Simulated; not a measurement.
## One crystal, many levels of theory: SiSe2 (1T monolayer)

What gap does each level of theory give for SiSe2 (1T monolayer), and in what time?

Method: density functionals, hybrids and G0W0, plane waves, PAW.

## Step 1: The starting structure

The cell holds 3 atoms: 1 Si and 2 Se. Cell: a = 3.508 Å, b = 3.508 Å, c = 28.900 Å, α = 90.0°, β = 90.0°, γ = 120.0°. Vacuum lies along c.

Structure file:

```cif
data_structure
_symmetry_space_group_name_H-M 'P 1'
_symmetry_Int_Tables_number 1
_cell_length_a 3.5082
_cell_length_b 3.5082
_cell_length_c 28.9000
_cell_angle_alpha 90.000
_cell_angle_beta 90.000
_cell_angle_gamma 120.000
_cell_volume 308.04
loop_
_atom_site_label
_atom_site_type_symbol
_atom_site_fract_x
_atom_site_fract_y
_atom_site_fract_z
_atom_site_occupancy
Si1 Si 0.00000 0.00000 0.50000 1
Se2 Se 0.33333 0.66667 0.54970 1
Se3 Se 0.66667 0.33333 0.45030 1
```

The structure was relaxed with PBE. The runs that relaxed it are not among those shown. The Coulomb interaction is cut off across the vacuum.

The logs state that the PAW files were generated under PBE.

## Step 2: PBE on the 6×6×1 mesh

Levels along a band path and on the mesh show where this functional puts the band edges.

This step: DFT, PBE, plane waves, PAW; PAW set soft_1.

input.yaml

```yaml
crystal:
  lattice:
    - [3.5082383166, 0.0, 0.0]
    - [-1.7541191583, 3.0382235047, 0.0]
    - [0.0, 0.0, 28.9]
  atoms:
    - { symbol: Si, position: [0.0, 0.0, 0.5] }
    - { symbol: Se, position: [0.3333333333, 0.6666666667, 0.5496987747] }
    - { symbol: Se, position: [0.6666666667, 0.3333333333, 0.4503012253] }
  periodic: [true, true, false]
kpoints:
  mp_grid: { grid: [6, 6, 1] }
  band_path:
    path:
      - [0, 0, 0]
      - [0.5, 0, 0]
      - [0.3333333333333, 0.3333333333333, 0]
      - [0, 0, 0]
    npoints: 10
hamiltonian:
  xc: pbe
  pseudopotentials: { kind: paw, paw: { folder: soft_1 } }
scf:
  occupations: { method: fermi_dirac, width: 0.02 }
  n_extra_bands: 5
output:
  eigenvalues: true
  forces: true
  stress: true
  write_density: true
  write_potential: true
  elf: true
  volumetric_format: npy
```

The run is started by

```console
> dft run input.yaml --threads 4 --pin off --max-ram 17510MiB --backend cpu --events-out ev --progress --plain --runs-dir out
```

Numbers of over 12 decimals in the logs are rounded to 6 here.

The log of the run:

```text
scf.n_extra_bands = 5 over 18 filled bands (N_el = 36.0): the run solves 23 bands
Engine: dft, aarch64-unknown-linux-gnu
Pseudopotentials: kind: paw
Pseudopotential: Si, paw, valence charge 4, recommended cutoff 420 eV (normal), soft_1/Si.paw
Pseudopotential: Se, paw, valence charge 16, recommended cutoff 420 eV (normal), soft_1/Se.paw
Functional definition: PBE
  parameter kappa = 0.804
  parameter beta = 0.066725
  exchange = pbe_x(kappa = kappa, mu = beta*pi^2/3)
  correlation = pbe_c(beta = beta)
Crystal: 3 atoms, lattice volume = 308.040 Å³
Basis set: ecut = 420 eV, 5971 PW (Γ), exchange–correlation on 48×48×400 points (8 copies of the dense FFT grid, shifted against one another)
Bands: 23, of which v1, the nominal top of the filled ones, is band 18 counted from 1 (17 counted from 0)
Symmetry: 12 space group operations
Space group: P-3m1 (ITA 164), of the structure as read, at distance tolerance 6.8e-5 Å
k-points: 7 of 36
Non-local potential: Si, projectors of the file, l = 0: 2, l = 1: 2, l = 2: 1
Non-local potential: Se, projectors of the file, l = 0: 2, l = 1: 2, l = 2: 3, l = 3: 1
PAW form: soft (Blöchl's): semilocal exchange-correlation on the pseudo side does not see the compensation charge
PAW one-centre angular grid: Si, 110 points (default); XC on 64 Gauss nodes
PAW one-centre angular grid: Se, 590 points (default); XC on 64 Gauss nodes
Initial density: superposition of atomic densities (neutral atoms: chi_scale 0, normalization atom)
Initial wavefunctions: pseudopotential atomic-orbital guess
Functional: x = pbe(κ = 0.804, μ = 0.219515), c = pbe(β = 0.066725)
iter 1 solved again at ethr=1.66e-3 eV; its pass at ethr=3.10e-3 eV (dr2=5.96e-1 eV) is discarded
SCF iter   1: F=—  HF=-11575.092605 eV  |F-HF|=—  |Δ(HF+E_count)|=         —  Δρ=1.43e-2  dr2=6.04e-1  ethr=1.66e-3  ⟨swp⟩=1.9  Hψ=1510  notcnv=0
preconditioner: auto → none  [insulator: Δε(μ)=0.672 eV  Ē_g=10.538 eV  σ=0.020 eV  W_gap=1.00  n_scr=16 (ndim 8)  ℏωp=8.5 eV  f_vac=0.761  D(μ)=0.00/eV (n_scr^D=0)  ε∞_Penn≈1.6]
SCF iter   2: F=—  HF=-11574.968478 eV  |F-HF|=—  |Δ(HF+E_count)|=   1.24e-1  Δρ=6.35e-3  dr2=7.96e-2  ethr=1.66e-3  ⟨swp⟩=3.6  Hψ=302  notcnv=0
SCF iter   3: F=—  HF=-11574.965786 eV  |F-HF|=—  |Δ(HF+E_count)|=   2.69e-3  Δρ=2.01e-3  dr2=2.17e-2  ethr=2.21e-4  ⟨swp⟩=3.7  Hψ=329  notcnv=0  defer=1
SCF iter   4: F=—  HF=-11574.965068 eV  |F-HF|=—  |Δ(HF+E_count)|=   7.19e-4  Δρ=9.50e-4  dr2=1.16e-2  ethr=6.04e-5  ⟨swp⟩=4.6  Hψ=314  notcnv=0  defer=2
SCF iter   5: F=—  HF=-11574.962466 eV  |F-HF|=—  |Δ(HF+E_count)|=   2.60e-3  Δρ=2.23e-4  dr2=1.70e-4  ethr=3.21e-5  ⟨swp⟩=3.4  Hψ=284  notcnv=0  defer=4
SCF iter   6: F=—  HF=-11574.962438 eV  |F-HF|=—  |Δ(HF+E_count)|=   2.82e-5  Δρ=4.79e-5  dr2=4.01e-6  ethr=4.71e-7  ⟨swp⟩=3.0  Hψ=364  notcnv=0  defer=4
SCF iter   7: F=—  HF=-11574.962401 eV  |F-HF|=—  |Δ(HF+E_count)|=   3.73e-5  Δρ=1.05e-5  dr2=2.96e-7  ethr=1.11e-8  ⟨swp⟩=3.4  Hψ=342  notcnv=0  defer=4
SCF iter   8: F=-11574.962401 eV  HF=-11574.962401 eV  |F-HF|=5.23e-8  |Δ(HF+E_count)|=   3.69e-7  Δρ=2.01e-6  dr2=1.05e-8  ethr=2.78e-10  ⟨swp⟩=21.0  Hψ=1607  notcnv=0
SCF 1 converged in 8 iterations: F = -11574.962401 eV  dr2 = 1.05e-8
  Residual-converged pass: ⟨swp⟩=1.0  Hψ=189  notcnv=0  max |occ|·‖R‖ = 7.0e-9 eV (tolerance 1.0e-8 eV)  dr2=1.05e-8  dr2_onsite=5.47e-8  max |Δocc| = 1.1e-15
[...]
NSCF: frozen V_eff on 31 k-points
SCF converged after 8 iterations
Free energy (F): -11574.962401 eV
Harris-Foulkes:  -11574.962401 eV  (|F-HF|=5.23e-8)
Internal energy: -11574.962400 eV  (E = F + TS)
E sigma→0 (E₀):  -11574.962400 eV
Entropy (-TS):   -0.000001 eV (-0.000 meV/atom)
Fermi energy:    -5.406476 eV
--- Per-component energies (eV) ---
  E_band       = -1233.660106
  E_kinetic    = 264.581218
  E_local      = -66685.549903  (includes V_loc(G=0)·N_el)
  E_nonlocal   = -688.346481
  E_hartree    = 33241.430911
  E_xc         = -227.327183
  E_vxc        = -229.530422  (∫ρ·V_xc dr)
  E_paw        = -4771.316438  (= ΣΔE_a)
  E_vpaw       = -377.662110  (= ΣTr[D̂ρ^β])
  E_aug_tail   = -0.000731  (compensation charges beyond the density's cutoff)
  E_ewald      = 27291.566207
  E_smearing   = -0.000001  (= −TS)
  E_closure    = -0.000000  (closes the sum)
  Σ components = -11574.962401   (vs F -11574.962401, Δ=0.00e0)
--- Forces (eV/Å), atoms counted from 1 ---
  atom   1  Si     0.00000000     0.00000000     0.00000000
  atom   2  Se     0.00000000    -0.00000000    -0.02392453
  atom   3  Se    -0.00000000     0.00000000     0.02392453
  max |Σ_I F_I| component: 2.31e-18 eV/Å
--- 2D stress c σ (N/m, compression-positive) ---
        0.113097       0.000000       0.000000
       -0.000000       0.113097       0.000000
        0.000000       0.000000       0.000000
  P = ½ c Tr σ = 0.1131 N/m
--- Band table (eV; the first three rows and the last of 7) ---
  k-point 0: bands = [... 14 lower, -6.1651, -6.1651, -5.9702, -5.9702, -3.4216, -2.1632, -1.3240, -1.3240, ... 1 higher]
  k-point 1: bands = [... 14 lower, -7.2895, -7.2477, -6.9133, -5.6586, -2.9506, -1.5433 (-1.5433°), -0.6947 (-0.6947°), -0.3430, ... 1 higher]
  k-point 2: bands = [... 14 lower, -8.6444, -8.2061, -6.6958, -6.0337, -4.4748, -1.1789, -0.7066, 0.1490, ... 1 higher]
  k-point 6: bands = [... 14 lower, -10.3676, -9.9420, -6.8622, -6.8622, -3.6135, -0.1437, -0.1437, 0.8922, ... 1 higher]
  ° read free of the cell's end (the report's vacuum.weakly_bound_levels)
```

Elapsed: 2.6 s, on 4 threads of Arm Neoverse V1, shared host; peak memory 0.57 GiB; 9.6 s of CPU time.

Numbers from this step:

* filled bands: 18
* gap: 0.4780 eV
* valence top at: k = (0.150, 0.000, 0.000)
* conduction bottom at: M
* least direct gap: 1.087 eV
* cell height: 28.9 Å
* thickness between outer atoms: 2.873 Å
* ionisation potential (top face): 5.646 eV
* electron affinity (top face): 5.168 eV

Over mesh and path the gap is 0.478 eV, from k = (0.150, 0.000, 0.000) to k = (0.500, 0.000, 0.000). The least direct gap found is 1.087 eV, at k = (0.500, 0.000, 0.000).

## Step 3: PBE+SOC on the 9×9×1 mesh

This run has two-component orbitals with spin-orbit coupling.

This step: DFT, PBE with spin-orbit coupling, plane waves, PAW; PAW set soft_1.

input.yaml: that of step 2 with these lines changed.

```diff
@@ -11,3 +11,3 @@
 kpoints:
-  mp_grid: { grid: [6, 6, 1] }
+  mp_grid: { grid: [9, 9, 1] }
   band_path:
@@ -21,6 +21,9 @@
   xc: pbe
-  pseudopotentials: { kind: paw, paw: { folder: soft_1 } }
+  pseudopotentials: { kind: paw_fr, paw: { folder: soft_1 } }
 scf:
   occupations: { method: fermi_dirac, width: 0.02 }
-  n_extra_bands: 5
+  n_extra_bands: 10
+magnetization:
+  noncollinear: true
+  spin_orbit: true
 output:
@@ -29,5 +32 @@
   stress: true
-  write_density: true
-  write_potential: true
-  elf: true
-  volumetric_format: npy
```

The log of the run:

```text
[...]
non-collinear run that drives no moment, with spin-orbit: no starting moment large enough to seed its density (crystal.atoms[].spin), no starting occupations that ask for one, no magnetisation constraint and no magnetic field, so the semilocal B_xc is pinned to zero
Crystal: 3 atoms, lattice volume = 308.040 Å³
Basis set: ecut = 420 eV, 5971 PW (Γ), exchange–correlation on 48×48×400 points (8 copies of the dense FFT grid, shifted against one another)
Bands: 46, of which v1, the nominal top of the filled ones, is band 36 counted from 1 (35 counted from 0)
Symmetry: 12 space group operations + 12 with time reversal
[...]
k-points: 12 of 81
Projection manifold: j_resolved (fully-relativistic pseudo-atomic orbitals)
[...]
atom   1  Si     0.00000000     0.00000000     0.00000000
  atom   2  Se     0.00000000    -0.00000000     0.00722292
  atom   3  Se     0.00000000     0.00000000    -0.00722292
  max |Σ_I F_I| component: 1.16e-18 eV/Å
--- 2D stress c σ (N/m, compression-positive) ---
        0.036269       0.000000       0.000000
        0.000000       0.036269       0.000000
        0.000000       0.000000       0.000000
  P = ½ c Tr σ = 0.0363 N/m
--- Band table (eV; the first three rows and the last of 12) ---
  k-point 0: bands = [... 32 lower, -6.0579, -6.0579, -5.8387, -5.8387, -3.4218, -3.4218, -2.1692, -2.1692, ... 6 higher]
  k-point 1: bands = [... 32 lower, -6.5723, -6.5723, -5.6585, -5.6585, -2.7388, -2.7388, -1.7984 (-1.7984°), -1.7984 (-1.7984°), ... 6 higher]
  k-point 2: bands = [... 32 lower, -6.8380, -6.8380, -5.7540, -5.7540, -3.4670, -3.4670, -1.2662, -1.2662, ... 6 higher]
  k-point 11: bands = [... 32 lower, -6.9085, -6.9085, -6.8318, -6.8318, -3.6193, -3.6193, -0.1522, -0.1522, ... 6 higher]
  ° read free of the cell's end (the report's vacuum.weakly_bound_levels)
[key lines of the parts left out:]
SCF converged after 8 iterations
Magnetization: |M| = 0.0000 μB,  M = (+0.0000, +0.0000, +0.0000) μB
Free energy (F): -11575.315581 eV
Fermi energy:    -5.372046 eV
```

It took 33 s on 4 threads; peak memory 1.2 GiB; 2.1 min of CPU time.

Numbers from this step:

* filled bands: 36
* gap: 0.4841 eV
* valence top at: k = (0.150, 0.000, 0.000)
* conduction bottom at: M
* least direct gap: 1.076 eV
* cell height: 28.9 Å
* thickness between outer atoms: 2.873 Å
* ionisation potential (top face): 5.649 eV
* electron affinity (top face): 5.165 eV

Over mesh and path the gap is 0.484 eV, from k = (0.150, 0.000, 0.000) to k = (0.500, 0.000, 0.000). The least direct gap found is 1.076 eV, at k = (0.500, 0.000, 0.000). PBE+SOC against PBE: 0.484 − 0.478 = +0.006 eV. The runs also differ in mesh (6×6×1 and 9×9×1), so how much of this comes from spin-orbit coupling alone is not known.

## Step 4: HSE06 on the 6×6×1 mesh

HSE06 mixes in a quarter of exact exchange at short range.

This step: DFT, HSE06, plane waves, PAW; PAW set soft_1.

input.yaml

```yaml
crystal:
  lattice:
    - [3.5082383166, 0.0, 0.0]
    - [-1.7541191583, 3.0382235047, 0.0]
    - [0.0, 0.0, 28.9]
  atoms:
    - { symbol: Si, position: [0.0, 0.0, 0.5] }
    - { symbol: Se, position: [0.3333333333, 0.6666666667, 0.5496987747] }
    - { symbol: Se, position: [0.6666666667, 0.3333333333, 0.4503012253] }
  periodic: [true, true, false]
kpoints:
  mp_grid: { grid: [6, 6, 1] }
  band_path:
    path:
      - [0.0, 0.0, 0.0]
      - [0.5, 0.0, 0.0]
      - [0.3333333333, 0.3333333333, 0.0]
      - [0.15, 0.0, 0.0]
    npoints: 1
hamiltonian:
  xc: hse06
  pseudopotentials: { kind: paw, paw: { folder: soft_1 } }
scf:
  occupations: { method: fixed }
  n_extra_bands: 5
  convergence: { dr2_threshold: 1.0e-10 }
output:
  eigenvalues: true
```

The log of the run:

```text
[...]
davidson cushion auto → on  (no smearing: the cushion is to keep the highest requested band from converging to the state above it; pin scf.eigensolver.cushion to override)
Crystal: 3 atoms, lattice volume = 308.040 Å³
Basis set: ecut = 420 eV, 5971 PW (Γ)
Bands: 23, of which v1, the nominal top of the filled ones, is band 18 counted from 1 (17 counted from 0)
Symmetry: 12 space group operations
[...]
k-points: 7 of 36
[...]
k-point 0: bands = [... 14 lower, -6.7629, -6.7629, -6.5070, -6.5070, -3.0931, -1.7842, -0.8991, -0.8991, ... 1 higher]
  k-point 1: bands = [... 14 lower, -7.9293, -7.9267, -7.5944, -6.1844, -2.6600, -1.1687, -0.2080, -0.0439, ... 1 higher]
  k-point 2: bands = [... 14 lower, -9.4695, -8.9835, -7.3600, -6.5896, -4.3015, -0.8093, -0.3632, 0.7061, ... 1 higher]
  k-point 6: bands = [... 14 lower, -11.3393, -10.8990, -7.5189, -7.5189, -3.3643, 0.2916, 0.2916, 1.4447, ... 1 higher]
  the weakly bound empty levels are not read free of the cell's end (exact_exchange)
[key lines of the parts left out:]
Free energy (F): -11578.414254 eV
Fermi energy:    -6.184351 eV
```

Elapsed: 54 s, on 4 threads; peak memory 3.7 GiB; 3.4 min of CPU time.

Numbers from this step:

```
gap                             : 1.122 eV
valence top at                  : k = (0.150, 0.000, 0.000)
conduction bottom at            : M
least direct gap                : 1.783 eV
ionisation potential (top face) : 6.172 eV
electron affinity (top face)    : 5.050 eV
exact-exchange fraction         : 0.25
```

Over mesh and listed points the gap is 1.122 eV, from k = (0.150, 0.000, 0.000) to k = (0.500, 0.000, 0.000). The least direct gap found is 1.783 eV, at k = (0.500, 0.000, 0.000). On the 6×6×1 mesh alone the same run gives 1.135 eV, so that mesh misses an edge of HSE06: 1.135 − 1.122 = +0.013 eV. HSE06 against PBE: 1.122 − 0.478 = +0.644 eV, with the same mesh, files and cutoff, and both edges at the same k points.

## Step 5: PBE0 on the 6×6×1 mesh

PBE0 mixes in a quarter of exact exchange at all distances.

This step: DFT, PBE0, plane waves, PAW; PAW set soft_1.

input.yaml: that of step 4 with these lines changed.

```diff
@@ -20,3 +20,3 @@
 hamiltonian:
-  xc: hse06
+  xc: pbe0
   pseudopotentials: { kind: paw, paw: { folder: soft_1 } }
@@ -25,3 +25,2 @@
   n_extra_bands: 5
-  convergence: { dr2_threshold: 1.0e-10 }
 output:
```

The log of the run:

```text
[...]
Crystal: 3 atoms, lattice volume = 308.040 Å³
Basis set: ecut = 420 eV, 5971 PW (Γ)
Bands: 23, of which v1, the nominal top of the filled ones, is band 18 counted from 1 (17 counted from 0)
Symmetry: 12 space group operations
[...]
k-points: 7 of 36
[...]
SCF iter   6: F=-11574.967192 eV  HF=-11574.967189 eV  |F-HF|=2.29e-6  |Δ(HF+E_count)|=   3.78e-6  Δρ=6.56e-5  dr2=6.36e-6  ethr=2.76e-7  ⟨swp⟩=3.1  Hψ=415  notcnv=0
[...]
k-point 0: bands = [... 14 lower, -7.1176, -7.1176, -6.8472, -6.8472, -2.7704, -1.4505, -0.5312, -0.5312, ... 1 higher]
  k-point 1: bands = [... 14 lower, -8.2987, -8.2929, -7.9737, -6.5224, -2.3059, -0.8352, 0.1701, 0.2111, ... 1 higher]
  k-point 2: bands = [... 14 lower, -9.8675, -9.3570, -7.7312, -6.9398, -3.9595, -0.4624, -0.0036, 1.0942, ... 1 higher]
  k-point 6: bands = [... 14 lower, -11.7565, -11.3051, -7.8885, -7.8885, -3.0022, 0.6623, 0.6623, 1.8315, ... 1 higher]
  the weakly bound empty levels are not read free of the cell's end (exact_exchange)
[key lines of the parts left out:]
Free energy (F): -11578.452086 eV
Fermi energy:    -6.522385 eV
```

Run time: 52 s. Hardware: 4 threads; peak memory 3.7 GiB.

This step gave:

| Quantity | Value |
| --- | --- |
| gap | 1.794 eV |
| valence top at | k = (0.150, 0.000, 0.000) |
| conduction bottom at | M |
| least direct gap | 2.473 eV |
| ionisation potential (top face) | 6.508 eV |
| electron affinity (top face) | 4.713 eV |
| exact-exchange fraction | 0.25 |

Over mesh and listed points the gap is 1.794 eV, from k = (0.150, 0.000, 0.000) to k = (0.500, 0.000, 0.000). The least direct gap found is 2.473 eV, at k = (0.500, 0.000, 0.000). On the 6×6×1 mesh alone the same run gives 1.809 eV, so that mesh misses an edge of PBE0: 1.809 − 1.794 = +0.015 eV. PBE0 against HSE06: 1.794 − 1.122 = +0.672 eV, with the same mesh, files and cutoff, and both edges at the same k points.

## Step 6: G0W0@PBE, 6×6×1 mesh, 597 empty bands, screening to 90 eV, PAW set soft_1 files

G0W0 replaces the xc potential by a self-energy built once from the orbitals of the start. Levels are corrected in the window of bands that the input names, at points of the mesh.

This step: G0W0 on PBE, plane waves, PAW; PAW set soft_1.

input.yaml

```yaml
crystal:
  lattice:
    - [3.5082383166, 0.0, 0.0]
    - [-1.7541191583, 3.0382235047, 0.0]
    - [0.0, 0.0, 28.9]
  atoms:
    - { symbol: Si, position: [0.0, 0.0, 0.5] }
    - { symbol: Se, position: [0.3333333333, 0.6666666667, 0.5496987747] }
    - { symbol: Se, position: [0.6666666667, 0.3333333333, 0.4503012253] }
  periodic: [true, true, false]
kpoints:
  mp_grid: { grid: [6, 6, 1] }
hamiltonian:
  xc: pbe
  pseudopotentials: { kind: paw, paw: { folder: soft_1 } }
scf:
  occupations: { method: fixed }
  convergence: { dr2_threshold: 1.0e-10 }
gw:
  n_empty_bands: 597
  ecut_chi: 90.0
  qp_bands: [v2, c2]
  qp_kpoints: band_edges
  screening: { model: contour_deformation }
```

The log of the run:

```text
[...]
Crystal: 3 atoms, lattice volume = 308.040 Å³
Basis set: ecut = 420 eV, 5971 PW (Γ)
Bands: 22, of which v1, the nominal top of the filled ones, is band 18 counted from 1 (17 counted from 0)
Symmetry: 12 space group operations
[...]
k-points: 7 of 36
[...]
1    20     -1.5428    -7.6150    -3.7094   -11.8420  0.7674    -1.0198    -1.0251  root
[...]
6    17     -6.8620   -16.9054     1.9197   -14.2834  0.7148    -7.5793    -7.5642  root
     6    18     -6.8620   -16.9054     1.9197   -14.2834  0.7148    -7.5793    -7.5642  root
     6    19     -3.6133    -9.7433    -3.3818   -13.6281  0.7411    -3.1024    -3.1104  root
     6    20     -0.1435    -7.4819    -4.1991   -12.1899  0.7434     0.3747     0.3653  root
[key lines of the parts left out:]
SCF converged after 10 iterations
Free energy (F): -11574.962369 eV
Fermi energy:    -5.658350 eV
```

It took 4.6 min on 4 threads; peak memory 3.7 GiB.

This step gave:

| Item | Value |
| --- | --- |
| bands summed | 615 |
| plane waves in the screening matrix | 615 |
| G0W0 gap over the corrected points | 1.526 eV |
| k of the valence top | 0, 0.1667, 0 |
| k of the conduction bottom | 0, -0.5, 0 |
| starting gap on the mesh | 0.4903 eV |
| Z at the valence top | 0.7388 |
| Z at the conduction bottom | 0.7532 |
| least direct G0W0 gap over the corrected points | 2.153 eV |

Over 5 of 7 irreducible mesh points the G0W0 gap is 1.526 eV, from k = (0.000, 0.167, 0.000) to k = (0.000, -0.500, 0.000). The PBE gap of this run on the mesh is 0.490 eV. The two states that bound the G0W0 gap lie that far apart at the start, so the correction of the gap is 1.526 − 0.490 = +1.036 eV.

[end of part 1 of 2]

[Paths, hosts, dates, memory and timing lines, banners, echoed tables and standing remarks are left out of the program output.]

[Logs are printed without paths, hosts, clocks, repeated set-up lines and the standing remarks that a program may print on its own settings, such as how far it seeks lower states.]

[Runs of the session that timed out or met a known fault of the program may be left out.]

[Cells called generated may have been cut or substituted from an entry of the Crystallography Open Database or the Materials Project.]

[Hosts, paths, dates, database ids (printed as entryN), source tags and the programs' standing remarks are cut or masked in the printed files.]
